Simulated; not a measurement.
# Simulated STM of Rh(211)

Aim: Tersoff-Hamann images and vacuum spectra of Rh(211).

Program: an electronic-structure code. Level of theory: plane-wave DFT, PBE, built-in PAW, in the first sound run; inputs show where later runs differ. Results are calculated unless marked as measured.

Most raw output is cut from this account.

**1. The starting structure**

The cell holds 12 atoms: 12 Rh. Cell: a = 2.687 Å, b = 6.582 Å, c = 25.532 Å, α = 90.0°, β = 90.0°, γ = 90.0°. Vacuum lies along c.

As a file:

```cif
data_structure
_symmetry_space_group_name_H-M 'P 1'
_symmetry_Int_Tables_number 1
_cell_length_a 2.6870
_cell_length_b 6.5818
_cell_length_c 25.5324
_cell_angle_alpha 90.000
_cell_angle_beta 90.000
_cell_angle_gamma 90.000
_cell_volume 451.55
loop_
_atom_site_label
_atom_site_type_symbol
_atom_site_fract_x
_atom_site_fract_y
_atom_site_fract_z
_atom_site_occupancy
Rh1 Rh 0.50000 0.00000 0.33291 1
Rh2 Rh 0.00000 0.66667 0.36329 1
Rh3 Rh 0.50000 0.33333 0.39367 1
Rh4 Rh 0.00000 0.00000 0.42405 1
Rh5 Rh 0.50000 0.66667 0.45443 1
Rh6 Rh 0.00000 0.33333 0.48481 1
Rh7 Rh 0.50000 0.00000 0.51519 1
Rh8 Rh 0.00000 0.66667 0.54557 1
Rh9 Rh 0.50000 0.33333 0.57595 1
Rh10 Rh 0.00000 0.00000 0.60633 1
Rh11 Rh 0.50000 0.66667 0.63671 1
Rh12 Rh 0.00000 0.33333 0.66709 1
```

**2. Relaxing the slab**

The structure is relaxed first, because levels and dipoles at a surface follow the positions of the outer atoms.

input.yaml

```yaml
crystal:
  lattice:
    - [2.68700577, 0.0, 0.0]
    - [0.0, 6.58179307, 0.0]
    - [0.0, 0.0, 25.5323892707]
  atoms:
    - { symbol: Rh, position: [0.5, 0.0, 0.3329104813] }
    - { symbol: Rh, position: [0.0, 0.66666667, 0.3632903938] }
    - { symbol: Rh, position: [0.5, 0.33333333, 0.3936703063] }
    - { symbol: Rh, position: [0.0, 0.0, 0.4240502188] }
    - { symbol: Rh, position: [0.5, 0.66666667, 0.4544301313] }
    - { symbol: Rh, position: [0.0, 0.33333333, 0.4848100438] }
    - { symbol: Rh, position: [0.5, 0.0, 0.5151899562] }
    - { symbol: Rh, position: [0.0, 0.66666667, 0.5455698687] }
    - { symbol: Rh, position: [0.5, 0.33333333, 0.5759497812] }
    - { symbol: Rh, position: [0.0, 0.0, 0.6063296937] }
    - { symbol: Rh, position: [0.5, 0.66666667, 0.6367096062] }
    - { symbol: Rh, position: [0.0, 0.33333333, 0.6670895187] }
kpoints:
  mp_grid: { grid: [10, 4, 1] }
hamiltonian:
  xc: pbe
scf:
  occupations: { method: fermi_dirac, width: 0.1 }
  convergence: { dr2_threshold: 1.0e-08 }
efield:
  axis: 3
  dipole_correction: true
  ramp_position: 0.97
  ramp_width: 0.06
relax:
  f_tol: 0.015
  max_steps: 90
  constraints: [{ sites: [0, 1, 2, 3] }]
output:
  write_potential: true
  write_density: true
  volumetric_format: npy
```

Command:

```console
$ dft run input.yaml --threads 4 --pin off --max-ram 6144MiB --backend cpu --events-out ev --progress --plain --runs-dir out
```

Run time: 99 s. Hardware: 4 threads of Arm Neoverse V2, shared host; peak memory 1.6 GiB.

Relaxation path:

```csv
step,energy less that of the first step (eV),largest force component (eV/Å)
1,0.0000,0.5681
2,-0.0504,0.2623
3,-0.0559,0.0408
4,-0.0561,0.0106
```

Forces are held to the 2 operations that the run works with; a distortion that breaks them can't arise in this run.

The atoms that moved most (Å):

```csv
atom,dx,dy,dz,length
Rh10,0.000,-0.033,0.098,0.104
Rh12,0.000,0.006,-0.057,0.057
Rh6,0.000,-0.025,0.018,0.031
Rh11,0.000,-0.025,-0.014,0.029
Rh9,0.000,-0.026,0.009,0.028
Rh5,0.000,-0.026,0.007,0.027
Rh7,0.000,-0.008,0.020,0.021
Rh8,0.000,0.004,-0.010,0.011
```

This step gave:

```
energy at zero smearing        : -76829.4163 eV
work function, upper face      : 4.868 eV
work function, lower face      : 4.833 eV
dipole along the normal        : -0.003402 e·Å
step between the vacuum levels : 0.03481 eV
```

The relaxation took 4 steps and lowered the energy by 0.056 eV; the largest force on the free atoms ends at 0.011 eV/Å.

The work function of the upper face is 4.87 eV.

**3. Images and spectra**

This step: plane-wave DFT, PBE, built-in PAW; Tersoff-Hamann images.

In the Tersoff-Hamann model the current follows the density of the states between the Fermi level and the bias, at the tip's place. That density is a faint tail, so the mesh is dense, empty bands are added and converged tightly, and narrow windows give the spectrum.

input.yaml

```yaml
crystal:
  lattice:
    - [2.68700577, 0.0, 0.0]
    - [0.0, 6.58179307, 0.0]
    - [0.0, 0.0, 25.5323892707]
  atoms:
    - { symbol: Rh, position: [0.5, 0.0, 0.3329104813] }
    - { symbol: Rh, position: [0.0, 0.66666667, 0.3632903938] }
    - { symbol: Rh, position: [0.5, 0.33333333, 0.3936703063] }
    - { symbol: Rh, position: [0.0, 0.0, 0.4240502188] }
    - { symbol: Rh, position: [0.5, 0.6627436009, 0.4547089325] }
    - { symbol: Rh, position: [0.0, 0.3295824721, 0.4855133678] }
    - { symbol: Rh, position: [0.5, -0.0011601691, 0.5159671336] }
    - { symbol: Rh, position: [0.0, 0.6672594746, 0.5451813323] }
    - { symbol: Rh, position: [0.5, 0.3293497126, 0.5763206059] }
    - { symbol: Rh, position: [0.0, -0.0050324037, 0.6101731923] }
    - { symbol: Rh, position: [0.5, 0.6628267782, 0.6361531338] }
    - { symbol: Rh, position: [0.0, 0.3342775161, 0.6648727374] }
kpoints:
  mp_grid: { grid: [22, 10, 1] }
hamiltonian:
  xc: pbe
scf:
  occupations: { method: fermi_dirac, width: 0.05 }
  convergence: { dr2_threshold: 1.0e-09 }
  n_extra_bands: 25
efield:
  axis: 3
  dipole_correction: true
  ramp_position: 0.97
  ramp_width: 0.06
output:
  band_densities:
    - { e_range: [-0.2, 0] }
    - { e_range: [-0.7, 0] }
    - { e_range: [-1.5, 0] }
    - { e_range: [0, 0.2] }
    - { e_range: [0, 0.7] }
    - { e_range: [0, 1.5] }
    - { e_range: [-2.0, -1.8] }
    - { e_range: [-1.8, -1.6] }
    - { e_range: [-1.6, -1.4] }
    - { e_range: [-1.4, -1.2] }
    - { e_range: [-1.2, -1.0] }
    - { e_range: [-1.0, -0.8] }
    - { e_range: [-0.8, -0.6] }
    - { e_range: [-0.6, -0.4] }
    - { e_range: [-0.4, -0.2] }
    - { e_range: [0.2, 0.4] }
    - { e_range: [0.4, 0.6] }
    - { e_range: [0.6, 0.8] }
    - { e_range: [0.8, 1.0] }
    - { e_range: [1.0, 1.2] }
    - { e_range: [1.2, 1.4] }
    - { e_range: [1.4, 1.6] }
    - { e_range: [1.6, 1.8] }
    - { e_range: [1.8, 2.0] }
  band_residual_tolerance: 0.0001
  dos: { projected: true, e_range: [-5, 4] }
  write_potential: true
  write_density: true
  volumetric_format: npy
```

The job ended after 3.9 min (4 threads; peak memory 4.2 GiB).

Numbers from this step:

```yaml
energy_at_zero_smearing: -76829.3882 eV
work_function_upper_face: 4.873 eV
work_function_lower_face: 4.840 eV
dipole_along_the_normal: -0.003293 e·Å
decay_constant_at_minus_0p2_v: 1.207 Å⁻¹
decay_constant_at_minus_0p7_v: 1.238 Å⁻¹
decay_constant_at_minus_1p5_v: 1.258 Å⁻¹
decay_constant_at_plus_0p2_v: 1.181 Å⁻¹
decay_constant_at_plus_0p7_v: 1.131 Å⁻¹
decay_constant_at_plus_1p5_v: 1.082 Å⁻¹
step_between_the_vacuum_levels: 0.03369 eV
```

Tip height over the top atom over a1 and a2. Constant current at the density 4.594e-07 e/Å^3, sample bias +0.2 V.

Values in Å, 12 rows by 16 columns, each cell a mean:
```
4.68 4.68 4.68 4.68 4.68 4.68 4.68 4.68 4.68 4.68 4.68 4.68 4.68 4.68 4.69 4.68
4.57 4.57 4.57 4.57 4.57 4.57 4.57 4.57 4.57 4.57 4.57 4.57 4.57 4.57 4.57 4.57
4.62 4.62 4.62 4.62 4.62 4.62 4.62 4.62 4.62 4.62 4.62 4.62 4.62 4.62 4.62 4.62
4.77 4.77 4.77 4.77 4.77 4.77 4.76 4.76 4.76 4.76 4.77 4.77 4.77 4.77 4.77 4.77
4.93 4.93 4.93 4.93 4.93 4.93 4.93 4.93 4.93 4.93 4.93 4.93 4.93 4.93 4.93 4.93
5.07 5.07 5.07 5.07 5.07 5.07 5.07 5.07 5.07 5.07 5.07 5.07 5.07 5.07 5.07 5.07
5.17 5.17 5.17 5.17 5.17 5.17 5.16 5.16 5.16 5.16 5.16 5.17 5.17 5.17 5.17 5.17
5.21 5.21 5.21 5.21 5.21 5.21 5.21 5.21 5.21 5.21 5.21 5.21 5.21 5.21 5.21 5.21
5.20 5.20 5.20 5.20 5.20 5.20 5.20 5.20 5.20 5.20 5.20 5.20 5.20 5.20 5.20 5.20
5.14 5.14 5.14 5.13 5.13 5.13 5.13 5.13 5.13 5.13 5.13 5.13 5.13 5.13 5.14 5.14
5.01 5.01 5.01 5.01 5.01 5.01 5.00 5.00 5.00 5.00 5.01 5.01 5.01 5.01 5.01 5.01
4.83 4.83 4.83 4.83 4.83 4.83 4.83 4.83 4.83 4.83 4.83 4.83 4.83 4.83 4.83 4.83
```
Columns: a1 from 0 to 0.944; rows upwards: a2 from 0 to 0.978.

Tip height over the top atom over a1 and a2. Constant current at the density 4.612e-04 e/Å^3, sample bias +1.5 V.

Values in Å, 12 rows by 16 columns, each cell a mean:
```
2.46 2.46 2.46 2.46 2.46 2.46 2.45 2.45 2.45 2.45 2.45 2.46 2.46 2.46 2.46 2.46
2.38 2.38 2.38 2.38 2.39 2.40 2.40 2.40 2.40 2.40 2.40 2.39 2.39 2.38 2.38 2.38
2.48 2.48 2.48 2.49 2.50 2.50 2.51 2.51 2.51 2.51 2.51 2.50 2.49 2.49 2.48 2.48
2.66 2.66 2.66 2.66 2.66 2.67 2.67 2.67 2.67 2.67 2.67 2.67 2.66 2.66 2.66 2.66
2.88 2.88 2.88 2.87 2.87 2.87 2.86 2.86 2.86 2.86 2.86 2.87 2.87 2.87 2.88 2.88
3.09 3.09 3.09 3.08 3.07 3.07 3.06 3.05 3.05 3.05 3.06 3.07 3.07 3.08 3.09 3.09
3.25 3.24 3.24 3.23 3.22 3.22 3.21 3.20 3.20 3.20 3.21 3.22 3.23 3.23 3.24 3.25
3.31 3.31 3.31 3.30 3.29 3.29 3.28 3.27 3.27 3.27 3.28 3.29 3.29 3.30 3.31 3.31
3.29 3.29 3.29 3.28 3.27 3.26 3.26 3.25 3.25 3.25 3.26 3.26 3.27 3.28 3.29 3.29
3.17 3.17 3.17 3.16 3.15 3.15 3.14 3.13 3.13 3.13 3.14 3.15 3.15 3.16 3.17 3.17
2.96 2.96 2.95 2.95 2.94 2.93 2.92 2.92 2.92 2.92 2.93 2.93 2.94 2.95 2.95 2.96
2.67 2.67 2.66 2.66 2.65 2.64 2.64 2.63 2.63 2.64 2.64 2.65 2.65 2.66 2.66 2.67
```
Columns: a1 from 0 to 0.944; rows upwards: a2 from 0 to 0.978.

Tip height over the top atom over a1 and a2. Constant current at the density 1.865e-04 e/Å^3, sample bias -0.7 V.

Ten even steps from '0' (2.26 Å) to '9' (3.30 Å):
```
222111111111111122
000000000000000000
000000000000000000
000000000000000000
011111111111111111
122222222222222222
333333333333333333
444444444444444444
555555555555555555
666666666666666666
777777777777777777
888888888888888888
999999999999999999
999999999999999999
999999999999999999
999999999999999999
999999999999999999
999999999999999999
888888888888888888
777777777777777777
666666555555566666
444444444444444444
222222222222222222
```
Columns: a1 from 0 to 0.944; rows upwards: a2 from 0 to 0.978.

Tip height over the top atom over a1 and a2. Constant current at the density 1.798e-06 e/Å^3, sample bias -1.5 V.

Ten even steps from '_' (4.65 Å) to '@' (5.19 Å):
```
....................................
____________________________________
____________________________________
____________________________________
____________________________________
....................................
::::------------------------------::
====================================
++++++++++++++++++++++++++++++++++++
************************************
%%%%%%%%%%%%%%%%%%%%%%%%%%%%%%%%%%%%
%%%%%%%%%%%%%%%%%%%%%%%%%%%%%%%%%%%%
@@@@@@@@@@@@@@@@@@@@@@@@@@@@@@@@@@@@
@@@@@@@@@@@@@@@@@@@@@@@@@@@@@@@@@@@@
@@@@@@@@@@@@@@@@@@@@@@@@@@@@@@@@@@@@
@@@@@@@@@@@@@@@@@@@@@@@@@@@@@@@@@@@@
@@@@@@@@@@@@@@@@@@@@@@@@@@@@@@@@@@@@
%%%%%%%%%%%%%%%%%%%%%%%%%%%%%%%%%%%%
%%%%%%%%%%%%%%%%%%%%%%%%%%%%%%%%%%%%
************************************
++++++++++++++++++++++++++++++++++++
====================================
::::::::::::::::::::::::::::::::::::
```
Columns: a1 from 0 to 0.944; rows upwards: a2 from 0 to 0.978.

Density over a1 and a2. Constant height 5 Å over the top atom, sample bias +0.2 V.

Ten even steps from '_' (1.76 × 1e-7 e/Å³) to '@' (7.89 × 1e-7 e/Å³):
```
....................................
____________________________________
____________________________________
____________________________________
____________________________________
____________________________________
....................................
::::::::::::::::::::::::::::::::::::
------------------------------------
====================================
********++++++++++++++++++++++******
####################################
%%%%%%%%%%%%%%%%%%%%%%%%%%%%%%%%%%%%
@@@@@@@@@@@@@@@@@@@@@@@@@@@@@@@@@@@@
@@@@@@@@@@@@@@@@@@@@@@@@@@@@@@@@@@@@
@@@@@@@@@@@@@@@@@@@@@@@@@@@@@@@@@@@@
@@@@@@@@@@@@@@@@@@@@@@@@@@@@@@@@@@@@
%%%%%%%%%%%%%%%%%%%%%%%%%%%%%%%%%%%%
####################################
++++++++++++++++++++++++++++++++++++
====================================
::::::::::::::::::::::::::::::::::::
....................................
```
Columns: a1 from 0 to 0.944; rows upwards: a2 from 0 to 0.978.

The local density of states 4 A over the top atom by energy, zero at the Fermi level; values in e/(Å³ eV):

```csv
energy (eV),mean over the cell,over Rh (atom 12)
-1.90,2.7e-6,4.6e-6
-1.70,4.3e-6,6.9e-6
-1.50,6.9e-6,1.0e-5
-1.30,6.7e-6,9.4e-6
-1.10,5.6e-6,9.4e-6
-0.90,1.0e-5,1.7e-5
-0.70,1.4e-5,2.4e-5
-0.50,2.4e-5,4.8e-5
-0.30,2.4e-5,4.6e-5
-0.10,2.3e-5,4.3e-5
0.10,2.5e-5,4.8e-5
0.30,3.4e-5,6.5e-5
0.50,2.8e-5,5.2e-5
0.70,4.4e-5,7.8e-5
0.90,4.9e-5,8.4e-5
1.10,2.5e-5,4.1e-5
1.30,4.5e-5,7.6e-5
1.50,3.1e-5,5.4e-5
1.70,9.8e-5,1.7e-4
1.90,1.4e-4,2.4e-4
```

States from -0.2 to 0 eV. Table of planar mean of the window's density by height over the top atom:

```csv
height over the top atom (Å),planar mean of the window's density (e/Å³)
1.50,0.00181
1.75,0.00101
2.00,5.6e-4
2.25,3.1e-4
2.50,1.7e-4
2.75,9.3e-5
3.00,5.1e-5
3.25,2.8e-5
3.50,1.6e-5
3.75,8.5e-6
4.00,4.6e-6
4.25,2.5e-6
4.50,1.4e-6
4.75,7.6e-7
5.00,4.1e-7
5.25,2.3e-7
5.50,1.2e-7
5.75,6.8e-8
6.00,3.7e-8
6.25,2.0e-8
6.50,1.1e-8
6.75,6.2e-9
7.00,3.4e-9
```

Projected DOS per atom over height of the atomic layer and energy from the Fermi level. Layers: Rh Rh Rh Rh Rh Rh Rh Rh Rh Rh Rh Rh from below.

Ten even steps from '0' (0.15 states/eV) to '9' (2.55 states/eV), each cell a mean:
```
000000000000
000000000000
000000000000
000000000000
000000000000
000000000000
000000000000
223222222323
666777777666
775665565667
976544445679
875444444677
965445544558
966544445759
866444344667
787556655788
678678876866
565455554665
455555554555
344434434443
355654446553
145765567552
```
Columns: height of the atomic layer (Å) from 8.5 to 17.0 (not evenly spaced); rows upwards: energy from the Fermi level (eV) from -4.97 to 3.92.

Band density in the cb plane at fractional x = 0.000, with atoms of Rh within 0.2 Å of it.

Values in Å⁻³, 10 rows by 16 columns, each cell a mean:
```
0.00 0.00 0.01 0.00 0.05 0.07 0.00 0.00 0.01 0.10 0.06 0.00 0.00 0.00 0.00 0.00
0.00 0.00 0.01 0.01 0.01 0.01 0.00 0.01 0.01 0.01 0.01 0.00 0.00 0.00 0.00 0.00
0.00 0.00 0.03 0.11 0.04 0.00 0.00 0.04 0.06 0.00 0.00 0.00 0.00 0.00 0.00 0.00
0.00 0.00 0.04 0.17 0.05 0.00 0.00 0.05 0.09 0.01 0.01 0.00 0.00 0.00 0.00 0.00
0.00 0.00 0.01 0.03 0.01 0.00 0.00 0.01 0.02 0.00 0.00 0.01 0.00 0.00 0.00 0.00
0.00 0.00 0.00 0.00 0.00 0.01 0.04 0.01 0.00 0.00 0.05 0.05 0.01 0.00 0.00 0.00
0.00 0.00 0.00 0.00 0.00 0.01 0.10 0.03 0.00 0.00 0.12 0.18 0.02 0.00 0.00 0.00
0.00 0.00 0.00 0.00 0.00 0.01 0.04 0.02 0.00 0.00 0.03 0.07 0.01 0.00 0.00 0.00
0.00 0.00 0.01 0.00 0.01 0.02 0.00 0.00 0.00 0.02 0.01 0.01 0.00 0.00 0.00 0.00
0.00 0.01 0.01 0.01 0.08 0.10 0.00 0.00 0.01 0.14 0.08 0.01 0.00 0.00 0.00 0.00
```
Columns run along c (16.0 Å, from fractional 0.23 to 0.86 of the cell), rows up along b (6.6 Å). Atoms in or near the plane, at fractional coordinates: Rh at (0.36, 0.67), Rh at (0.42, 0.00), Rh at (0.49, 0.33), Rh at (0.55, 0.67), Rh at (0.61, 0.99), Rh at (0.66, 0.33).

Band density in the cb plane at fractional x = 0.000, with atoms of Rh within 0.2 Å of it.

Ten steps, logarithmic in the rise over the least value, from '0' (0.0 Å⁻³) to '9' (1.1 Å⁻³), each cell a mean:
```
00012222112468874111110147888531000000000000
00011221111356653101111135665421000000000000
00001111222223321000122223433211000000000000
00001123455420111001345432111111000000000000
00001235777631011112577642111111100000000000
00001246899741011112678752112221100000000000
00001236888741111102577752112221110000000000
00000135666531011001356541011111110000000000
00000123333310011111223320001222221000000000
00000011211110013444211110013555532100000000
00000001111111125666310111026887742100000000
00000000112211136786421111136999753100000000
00000000111111125777521111026889853100000000
00000111111111124665310111014667642100000000
00001111111122222333200011212334432100000000
00011222111245542111100124553222221000000000
00012232212477763101110147775432110000000000
00012232212478874111110258987532100000000000
```
Columns run along c (16.0 Å, from fractional 0.23 to 0.86 of the cell), rows up along b (6.6 Å). Atoms in or near the plane, at fractional coordinates: Rh at (0.36, 0.67), Rh at (0.42, 0.00), Rh at (0.49, 0.33), Rh at (0.55, 0.67), Rh at (0.61, 0.99), Rh at (0.66, 0.33).

[end of part 1 of 2]

[Logs are printed without paths, hosts, clocks, repeated set-up lines and the standing remarks that a program may print on its own settings, such as how far it seeks lower states.]

[Hosts, paths, dates, database ids (printed as entryN), source tags and the programs' standing remarks are cut or masked in the printed files.]
